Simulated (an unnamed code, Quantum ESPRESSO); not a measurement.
# Tuning the work function of Rh(111), part 3 of 7

Aim: how a monolayer of each of several elements shifts the work function of Rh(111).

Quantum ESPRESSO 7.5; plane-wave DFT, LDA, GBRV ultrasoft pseudopotentials; geometry by the unnamed code with PAW datasets.

So far. Step 3 (SCF with pw.x, clean face): The run needed 31 iterations to bring the estimated error under 1e-07 Ry; the largest force on any atom, held or free, is 0.71 eV/Å. Step 3 (SCF with pw.x, clean face): Inside the slab this potential holds the local part of the pseudopotentials, which can be repulsive at the nuclei; only its value in the vacuum has a meaning of its own.

**4. Projections on atomic orbitals, clean face**

Projections on atomic orbitals tell which layers and orbitals hold the states near the zero of energy.

clean.pdos.in reads:

```
&projwfc
  prefix = 'clean.esm'
  outdir = './out'
  filpdos = 'clean.pdos'
  Emin = -13.573
  Emax = -1.573
  DeltaE = 0.1
  ngauss = 0
  degauss = 0.01
/
```

On the command line:

```sh
> OMP_NUM_THREADS=1 mpirun -n 4 projwfc.x -in clean.pdos.in > clean.pdos.out
```

Numbers of over 12 decimals in the logs are rounded to 6 here.

The program printed:

```text
[banner, memory and clock lines left out]
Program PROJWFC v.7.5 starts

          URL

     ./out/clean.esm.save/

     IMPORTANT: XC functional enforced from input :
     Exchange-correlation= PZ
                           (   1   1   0   0   0   0   0)
     Any further DFT definition will be discarded
     Please, verify this is what you really want

     negative rho (up, down):  2.873E-01 0.000E+00

     Gaussian broadening (read from input): ngauss,degauss=   0    0.010000

     Calling projwave ....
     one sub-group per band group will be used

     linear algebra parallelized on   4 procs

  Problem Sizes
  natomwfc =           60
  nx       =           30
  nbnd     =           46
  nkstot   =           19
  npwx     =         1163
  nkb      =          115

     Atomic states used for projection
     (read from pseudopotential files):

     state #   1: atom   1 (Rh ), wfc  1 (l=1 m= 1)
     state #   2: atom   1 (Rh ), wfc  1 (l=1 m= 2)
     state #   3: atom   1 (Rh ), wfc  1 (l=1 m= 3)
     state #   4: atom   1 (Rh ), wfc  2 (l=2 m= 1)
     state #   5: atom   1 (Rh ), wfc  2 (l=2 m= 2)
     state #   6: atom   1 (Rh ), wfc  2 (l=2 m= 3)
     state #   7: atom   1 (Rh ), wfc  2 (l=2 m= 4)
     state #   8: atom   1 (Rh ), wfc  2 (l=2 m= 5)
     state #   9: atom   1 (Rh ), wfc  3 (l=0 m= 1)
     state #  10: atom   1 (Rh ), wfc  4 (l=1 m= 1)
     state #  11: atom   1 (Rh ), wfc  4 (l=1 m= 2)
     state #  12: atom   1 (Rh ), wfc  4 (l=1 m= 3)
     state #  13: atom   2 (Rh ), wfc  1 (l=1 m= 1)
     state #  14: atom   2 (Rh ), wfc  1 (l=1 m= 2)
     state #  15: atom   2 (Rh ), wfc  1 (l=1 m= 3)
     state #  16: atom   2 (Rh ), wfc  2 (l=2 m= 1)
     state #  17: atom   2 (Rh ), wfc  2 (l=2 m= 2)
     state #  18: atom   2 (Rh ), wfc  2 (l=2 m= 3)
     state #  19: atom   2 (Rh ), wfc  2 (l=2 m= 4)
     state #  20: atom   2 (Rh ), wfc  2 (l=2 m= 5)
     state #  21: atom   2 (Rh ), wfc  3 (l=0 m= 1)
     state #  22: atom   2 (Rh ), wfc  4 (l=1 m= 1)
     state #  23: atom   2 (Rh ), wfc  4 (l=1 m= 2)
     state #  24: atom   2 (Rh ), wfc  4 (l=1 m= 3)
     state #  25: atom   3 (Rh ), wfc  1 (l=1 m= 1)
     state #  26: atom   3 (Rh ), wfc  1 (l=1 m= 2)
     state #  27: atom   3 (Rh ), wfc  1 (l=1 m= 3)
     state #  28: atom   3 (Rh ), wfc  2 (l=2 m= 1)
     state #  29: atom   3 (Rh ), wfc  2 (l=2 m= 2)
     state #  30: atom   3 (Rh ), wfc  2 (l=2 m= 3)
     state #  31: atom   3 (Rh ), wfc  2 (l=2 m= 4)
     state #  32: atom   3 (Rh ), wfc  2 (l=2 m= 5)
     state #  33: atom   3 (Rh ), wfc  3 (l=0 m= 1)
     state #  34: atom   3 (Rh ), wfc  4 (l=1 m= 1)
     state #  35: atom   3 (Rh ), wfc  4 (l=1 m= 2)
     state #  36: atom   3 (Rh ), wfc  4 (l=1 m= 3)
     state #  37: atom   4 (Rh ), wfc  1 (l=1 m= 1)
     state #  38: atom   4 (Rh ), wfc  1 (l=1 m= 2)
     state #  39: atom   4 (Rh ), wfc  1 (l=1 m= 3)
     state #  40: atom   4 (Rh ), wfc  2 (l=2 m= 1)
     state #  41: atom   4 (Rh ), wfc  2 (l=2 m= 2)
     state #  42: atom   4 (Rh ), wfc  2 (l=2 m= 3)
     state #  43: atom   4 (Rh ), wfc  2 (l=2 m= 4)
     state #  44: atom   4 (Rh ), wfc  2 (l=2 m= 5)
     state #  45: atom   4 (Rh ), wfc  3 (l=0 m= 1)
     state #  46: atom   4 (Rh ), wfc  4 (l=1 m= 1)
     state #  47: atom   4 (Rh ), wfc  4 (l=1 m= 2)
     state #  48: atom   4 (Rh ), wfc  4 (l=1 m= 3)
     state #  49: atom   5 (Rh ), wfc  1 (l=1 m= 1)
     state #  50: atom   5 (Rh ), wfc  1 (l=1 m= 2)
     state #  51: atom   5 (Rh ), wfc  1 (l=1 m= 3)
     state #  52: atom   5 (Rh ), wfc  2 (l=2 m= 1)
     state #  53: atom   5 (Rh ), wfc  2 (l=2 m= 2)
     state #  54: atom   5 (Rh ), wfc  2 (l=2 m= 3)
     state #  55: atom   5 (Rh ), wfc  2 (l=2 m= 4)
     state #  56: atom   5 (Rh ), wfc  2 (l=2 m= 5)
     state #  57: atom   5 (Rh ), wfc  3 (l=0 m= 1)
     state #  58: atom   5 (Rh ), wfc  4 (l=1 m= 1)
     state #  59: atom   5 (Rh ), wfc  4 (l=1 m= 2)
     state #  60: atom   5 (Rh ), wfc  4 (l=1 m= 3)

[... projections of each state ...]
Lowdin Charges:

     Atom #   1: total charge =  14.9777, s =  0.3494,
     Atom #   1: total charge =  14.9777, p =  6.7972, pz=  2.1889, px=  2.3041, py=  2.3041,
     Atom #   1: total charge =  14.9777, d =  7.8311, dz2=  1.5484, dxz=  1.6414, dyz=  1.6414, dx2-y2=  1.4999, dxy=  1.4999,
     Atom #   2: total charge =  14.9983, s =  0.2957,
     Atom #   2: total charge =  14.9983, p =  6.9505, pz=  2.3227, px=  2.3139, py=  2.3139,
     Atom #   2: total charge =  14.9983, d =  7.7520, dz2=  1.5191, dxz=  1.5706, dyz=  1.5706, dx2-y2=  1.5458, dxy=  1.5458,
     Atom #   3: total charge =  14.9842, s =  0.2932,
     Atom #   3: total charge =  14.9842, p =  6.9289, pz=  2.3131, px=  2.3079, py=  2.3079,
     Atom #   3: total charge =  14.9842, d =  7.7621, dz2=  1.4732, dxz=  1.5938, dyz=  1.5938, dx2-y2=  1.5507, dxy=  1.5507,
     Atom #   4: total charge =  14.9995, s =  0.2962,
     Atom #   4: total charge =  14.9995, p =  6.9500, pz=  2.3218, px=  2.3141, py=  2.3141,
     Atom #   4: total charge =  14.9995, d =  7.7533, dz2=  1.5197, dxz=  1.5733, dyz=  1.5733, dx2-y2=  1.5435, dxy=  1.5435,
     Atom #   5: total charge =  14.9769, s =  0.3490,
     Atom #   5: total charge =  14.9769, p =  6.7989, pz=  2.1897, px=  2.3046, py=  2.3046,
     Atom #   5: total charge =  14.9769, d =  7.8290, dz2=  1.5486, dxz=  1.6387, dyz=  1.6387, dx2-y2=  1.5015, dxy=  1.5015,
     Spilling Parameter:   0.0008

Note: The following floating-point exceptions are signalling: IEEE_DIVIDE_BY_ZERO IEEE_UNDERFLOW_FLAG IEEE_DENORMAL
Note: The following floating-point exceptions are signalling: IEEE_DIVIDE_BY_ZERO IEEE_UNDERFLOW_FLAG IEEE_DENORMAL
Note: The following floating-point exceptions are signalling: IEEE_DIVIDE_BY_ZERO IEEE_UNDERFLOW_FLAG IEEE_DENORMAL
Note: The following floating-point exceptions are signalling: IEEE_DIVIDE_BY_ZERO IEEE_UNDERFLOW_FLAG IEEE_DENORMAL
```

The job ended (4 MPI ranks of Intel Xeon 6975P-C (Granite Rapids), shared host).

This step gave:

| Quantity | Value |
| --- | --- |
| spilling of the projection | 8.00e-4 |

Projected DOS an atom over height of the atomic layer and energy from the Fermi level. Columns are the atomic layers from the bottom up.

Values in states/eV, 22 rows by 5 columns, each cell a mean:
```
0.63 0.44 0.49 0.44 0.62
1.42 1.72 1.85 1.71 1.41
1.90 1.68 1.41 1.68 1.92
1.93 1.43 1.29 1.44 1.92
1.70 1.37 0.84 1.42 1.71
2.15 1.13 1.88 1.09 2.06
1.47 1.04 1.32 1.05 1.46
2.05 1.37 1.15 1.42 2.06
2.43 1.54 1.76 1.57 2.44
1.86 2.13 2.10 2.11 1.88
1.21 1.52 1.51 1.51 1.21
1.26 1.38 1.53 1.36 1.23
1.13 1.11 1.21 1.10 1.08
1.18 1.47 1.06 1.52 1.20
1.50 1.96 1.33 2.00 1.56
0.73 1.90 1.98 1.85 0.76
0.37 1.28 1.55 1.20 0.37
0.13 0.37 0.46 0.35 0.13
0.04 0.08 0.09 0.08 0.05
0.03 0.08 0.10 0.08 0.03
0.02 0.05 0.06 0.05 0.02
0.00 0.01 0.01 0.01 0.00
```
Columns: height of the atomic layer (Å) from -4.40 to 4.40; rows upwards: energy from the Fermi level (eV) from -8.00 to 1.20.

The atomic orbitals miss 0.1 % of the occupied states; for empty states the projections can miss much more.

**5. Relaxation with the unnamed code, Cu overlayer**

Level of this step: plane-wave DFT, PBE, unnamed-code PAW (unnamed code).

System of this step: Rh(111), 5 layers, one monolayer of Cu on fcc sites. The cell holds 6 atoms: 5 Rh and 1 Cu. Its edges and angles: a = 2.687 Å, b = 2.687 Å, c = 27.776 Å, α = 90.0°, β = 90.0°, γ = 60.0°. It derives from Rh. Vacuum lies along c.

input.yaml reads:

```yaml
crystal:
  lattice:
    - [2.6870057685, 0.0, 0.0]
    - [1.3435028843, 2.3270152556, 0.0]
    - [0.0, 0.0, 27.7757240917]
  atoms:
    - { symbol: Rh, position: [0.6666666667, 0.6666666667, 0.2988220927] }
    - { symbol: Rh, position: [0.0, 0.0, 0.3778094493] }
    - { symbol: Rh, position: [0.3333333333, 0.3333333333, 0.4567968059] }
    - { symbol: Rh, position: [0.6666666667, 0.6666666667, 0.5357841624] }
    - { symbol: Rh, position: [0.0, 0.0, 0.614771519] }
    - { symbol: Cu, position: [0.3333333333, 0.3333333333, 0.696084416] }
kpoints:
  mp_grid: { grid: [12, 12, 1] }
hamiltonian:
  xc: pbe
scf:
  occupations: { method: fermi_dirac, width: 0.1 }
  convergence: { dr2_threshold: 1.0e-08 }
efield:
  axis: 3
  dipole_correction: true
  ramp_position: 0.97
  ramp_width: 0.04
relax:
  f_tol: 0.01
  constraints: [{ sites: [0, 1, 2] }]
output:
  write_potential: true
  write_density: true
  volumetric_format: npy
```

On the command line:

```sh
> dft run input.yaml --threads 4 --pin off --max-ram 8192MiB --backend cpu --events-out ev --progress --plain --runs-dir out
```

The program printed:

```text
[...]
Crystal: 6 atoms, lattice volume = 173.673 Å³
Basis set: ecut = 420 eV, 3459 PW (Γ), exchange–correlation on 36×36×384 points (8 copies of the dense FFT grid, shifted against one another)
Bands: 63, of which v1, the nominal top of the filled ones, is band 52 counted from 1 (51 counted from 0)
Symmetry: 6 space group operations
[...]
F+E_penalty+E_count = -38638.27964922 eV   max|allowed force component| = 9.622e-3 eV/Å
  atoms:
    - { symbol: Rh, position: [0.666667, 0.666667, 0.298822] }
    - { symbol: Rh, position: [0.0, 0.0, 0.3778094493] }
    - { symbol: Rh, position: [0.333333, 0.333333, 0.4567968059] }
    - { symbol: Rh, position: [0.666667, 0.666667, 0.536987] }
    - { symbol: Rh, position: [0, 0, 0.616316] }
    - { symbol: Cu, position: [0.333333, 0.333333, 0.692760] }
[key lines of the parts left out:]
SCF converged after 10 iterations
Free energy (F): -38638.279649 eV
Fermi energy:    7.364517 eV
Dipole field:    D = 0.016310 V/Å  (p = 0.015654 e·Å, saw-weighted, corrected)
Work function:   Φ+ = 4.6908 eV   Φ− = 5.1438 eV
```

It took 11 s on 4 threads; peak memory 0.79 GiB.

The steps of the relaxation:

```
step  energy less that of the first step (eV)  largest force component (eV/Å)
   1                                   0.0000                          0.5630
   2                                  -0.0418                          0.1121
   3                                  -0.0428                          0.0096
```

The atoms that moved most (Å):

```
atom     dx     dy      dz  length
 Cu6  0.000  0.000  -0.092   0.092
 Rh5  0.000  0.000   0.043   0.043
 Rh4  0.000  0.000   0.033   0.033
```

The relaxation lowers the energy by 7 meV an atom. Held were the atoms numbered 1, 2 and 3; the forces quoted are those on the free ones.

This step gave:

```
free energy                     : -38638.2796 eV
energy at zero smearing         : -38638.1435 eV
smearing term TS                : 0.2723 eV
Fermi energy                    : 7.365 eV
work function of the upper face : 4.691 eV
work function of the lower face : 5.144 eV
dipole along the normal         : 0.01565 e·Å
```

**6. Ground state, Cu overlayer**

Level of this step: plane-wave DFT, LDA, GBRV ultrasoft pseudopotentials (Quantum ESPRESSO 7.5).

Cu.esm.in reads:

```
&control
  prefix = 'Cu.esm'
  outdir = './out'
  pseudo_dir = './pseudo'
  calculation = 'scf'
  tprnfor = .true.
/
&system
  ibrav = 0
  nat = 6
  ntyp = 2
  ecutwfc = 40
  ecutrho = 200
  occupations = 'smearing'
  smearing = 'mv'
  degauss = 0.02
  assume_isolated = 'esm'
  esm_bc = 'bc1'
/
&electrons
  conv_thr = 1e-07
  mixing_beta = 0.4
  electron_maxstep = 120
  mixing_mode = 'local-TF'
/
ATOMIC_SPECIES
  Rh  102.9055  rh_lda_v1.4.uspp.F.UPF
  Cu  63.5460  cu_lda_v1.2.uspp.F.UPF
CELL_PARAMETERS angstrom
  2.68700576847903 -0.00000000002887 0.00000000000000
  1.34350288426451 2.32701525560373 0.00000000000000
  0.00000000000000 0.00000000000000 27.77572409170000
ATOMIC_POSITIONS crystal
  Rh  0.666666666667 0.666666666667 -0.196969127316
  Rh  0.000000000000 0.000000000000 -0.117981770716
  Rh  0.333333333333 0.333333333333 -0.038994414116
  Rh  0.666666666667 0.666666666667 0.041195750103
  Rh  0.000000000000 0.000000000000 0.120524704195
  Cu  0.333333333333 0.333333333333 0.196969127316
K_POINTS automatic
  12 12 1 0 0 0
```

On the command line:

```sh
> OMP_NUM_THREADS=1 mpirun -n 4 pw.x -nk 4 -in Cu.esm.in > Cu.esm.out
```

The program printed:

```text
[banner, memory and clock lines left out]
Program PWSCF v.7.5 starts

          URL

     Message from routine setup:
     using ibrav=0 with symmetry is DISCOURAGED, use correct ibrav instead

     G-vector sticks info

     bravais-lattice index     =            0
     lattice parameter (alat)  =       5.0777  a.u.
     unit-cell volume          =    1172.0060 (a.u.)^3
     number of atoms/cell      =            6
     number of atomic types    =            2
     number of electrons       =        94.00
     number of Kohn-Sham states=           56
     kinetic-energy cutoff     =      40.0000  Ry
     charge density cutoff     =     200.0000  Ry
     scf convergence threshold =      1.0E-07
     mixing beta               =       0.4000
     number of iterations used =            8  local-TF  mixing
     Exchange-correlation= SLA  PZ   NOGX NOGC
                           (   1   1   0   0   0   0   0)

     Effective Screening Medium Method
     Boundary Conditions: Vacuum-Slab-Vacuum
     total charge in unit cell        =   0.0000
     grid points for fit at edges     =        4

     celldm(1)=   5.077705  celldm(2)=   0.000000  celldm(3)=   0.000000
     celldm(4)=   0.000000  celldm(5)=   0.000000  celldm(6)=   0.000000

     crystal axes: (cart. coord. in units of alat)
               a(1) = (   1.000000  -0.000000   0.000000 )
               a(2) = (   0.500000   0.866025   0.000000 )
               a(3) = (   0.000000   0.000000  10.337054 )

     reciprocal axes: (cart. coord. in units 2 pi/alat)
               b(1) = (  1.000000 -0.577350  0.000000 )
               b(2) = (  0.000000  1.154701 -0.000000 )
               b(3) = ( -0.000000  0.000000  0.096739 )

     PseudoPot. # 1 for Rh read from file:
     ./pseudo/rh_lda_v1.4.uspp.F.UPF
     Pseudo is Ultrasoft + core correction, Zval = 15.0
     Generated by new atomic code, or converted to UPF format
     Using radial grid of  969 points,  7 beta functions with:
                l(1) =   0
                l(2) =   0
                l(3) =   1
                l(4) =   1
                l(5) =   2
                l(6) =   2
                l(7) =   2
     Q(r) pseudized with  8 coefficients,  rinner =    1.200   1.200   1.200
                                                       1.200   1.200

     PseudoPot. # 2 for Cu read from file:
     ./pseudo/cu_lda_v1.2.uspp.F.UPF
     Pseudo is Ultrasoft + core correction, Zval = 19.0
     Generated by new atomic code, or converted to UPF format
     Using radial grid of  867 points,  6 beta functions with:
                l(1) =   0
                l(2) =   0
                l(3) =   1
                l(4) =   1
                l(5) =   2
                l(6) =   2
     Q(r) pseudized with  8 coefficients,  rinner =    1.150   1.150   1.150
                                                       1.150   1.150

[...]
ethr =  1.00E-02,  avg # of iterations = 17.9

     negative rho (up, down):  6.599E+00 0.000E+00

     total energy              =     476.79253649 Ry
     estimated scf accuracy    <   16420.78506965 Ry

     iteration #  5     ecut=    40.00 Ry     beta= 0.40
     Davidson diagonalization with overlap
     ethr =  1.00E-02,  avg # of iterations = 53.5

     negative rho (up, down):  5.487E+00 0.000E+00

     total energy              =   -5250.19573711 Ry
     estimated scf accuracy    <   39403.74407420 Ry

     iteration #  6     ecut=    40.00 Ry     beta= 0.40
     Davidson diagonalization with overlap
     ethr =  1.00E-02,  avg # of iterations =  9.9

     negative rho (up, down):  4.986E+00 0.000E+00

     total energy              =   -5034.20475894 Ry
     estimated scf accuracy    <   40022.64147291 Ry

     iteration #  7     ecut=    40.00 Ry     beta= 0.40
     Davidson diagonalization with overlap
     ethr =  1.00E-02,  avg # of iterations =  1.1

     negative rho (up, down):  7.005E+00 0.000E+00

     total energy              =   -5088.58357761 Ry
     estimated scf accuracy    <   39782.85574840 Ry

     iteration #  8     ecut=    40.00 Ry     beta= 0.40
     Davidson diagonalization with overlap
     ethr =  1.00E-02,  avg # of iterations =  1.1

     negative rho (up, down):  8.724E+00 0.000E+00

     total energy              =   -6429.93402374 Ry
     estimated scf accuracy    <   40001.55963269 Ry

     iteration #  9     ecut=    40.00 Ry     beta= 0.40
     Davidson diagonalization with overlap
     ethr =  1.00E-02,  avg # of iterations =  8.3

     negative rho (up, down):  3.045E+01 0.000E+00

     total energy              =  -11954.45321460 Ry
     estimated scf accuracy    <   39916.30298358 Ry

     iteration # 10     ecut=    40.00 Ry     beta= 0.40
     Davidson diagonalization with overlap
     ethr =  1.00E-02,  avg # of iterations =  6.6

     negative rho (up, down):  5.403E+01 0.000E+00

     total energy              =  -18403.57253643 Ry
     estimated scf accuracy    <   37994.80803594 Ry

     iteration # 11     ecut=    40.00 Ry     beta= 0.40
     Davidson diagonalization with overlap
     ethr =  1.00E-02,  avg # of iterations =  9.4

     negative rho (up, down):  1.682E+02 0.000E+00

     total energy              =  -63076.68124839 Ry
     estimated scf accuracy    <   35396.55234858 Ry

     iteration # 12     ecut=    40.00 Ry     beta= 0.40
     Davidson diagonalization with overlap
     c_bands:  1 eigenvalues not converged
     c_bands:  5 eigenvalues not converged
     c_bands:  4 eigenvalues not converged
     ethr =  1.00E-02,  avg # of iterations = 80.4

     negative rho (up, down):  1.123E+02 0.000E+00

     total energy              =  -23146.73336008 Ry
     estimated scf accuracy    <   36315.85706760 Ry

     iteration # 13     ecut=    40.00 Ry     beta= 0.40
     Davidson diagonalization with overlap
     c_bands:  2 eigenvalues not converged
     ethr =  1.00E-02,  avg # of iterations = 76.9

     negative rho (up, down):  2.591E+02 0.000E+00

     total energy              =   -9994.55394751 Ry
     estimated scf accuracy    <   36801.53906317 Ry

     iteration # 14     ecut=    40.00 Ry     beta= 0.40
     Davidson diagonalization with overlap
     c_bands:  1 eigenvalues not converged
[MPI's abort notice left out]

"abort". This may have caused other processes in the application to be
terminated by signals sent by prterun (as reported here).
```

Residual by cycle:

cycle, log10 residual and a bar from the least value:
```
        1        3.7 
        2        4.6 ############################
        3        4.3 #####################
        4        4.2 ##################
        5        4.6 ##############################
        6        4.6 ##############################
        8        4.6 ##############################
        9        4.6 ##############################
       10        4.6 #############################
       11        4.5 ############################
       12        4.6 #############################
       13        4.6 #############################
```

The run ended with an error.

After 13 cycles the residual stands at 36802.

The message is a late symptom: the SCF loop had diverged, with an estimated accuracy of 3.68e+04 Ry in its last cycle.

[end of part 3 of 7]

[Logs are printed without paths, hosts, clocks, repeated set-up lines and the standing remarks that a program may print on its own settings, such as how far it seeks lower states.]

[Hosts, paths, dates, database ids (printed as entryN), source tags and the programs' standing remarks are cut or masked in the printed files.]

[Maps of the electrostatic potential energy from the unnamed code leave out the sawtooth potential of an applied field or a dipole correction, so their vacuum need not be flat; planar profiles and work functions include it.]
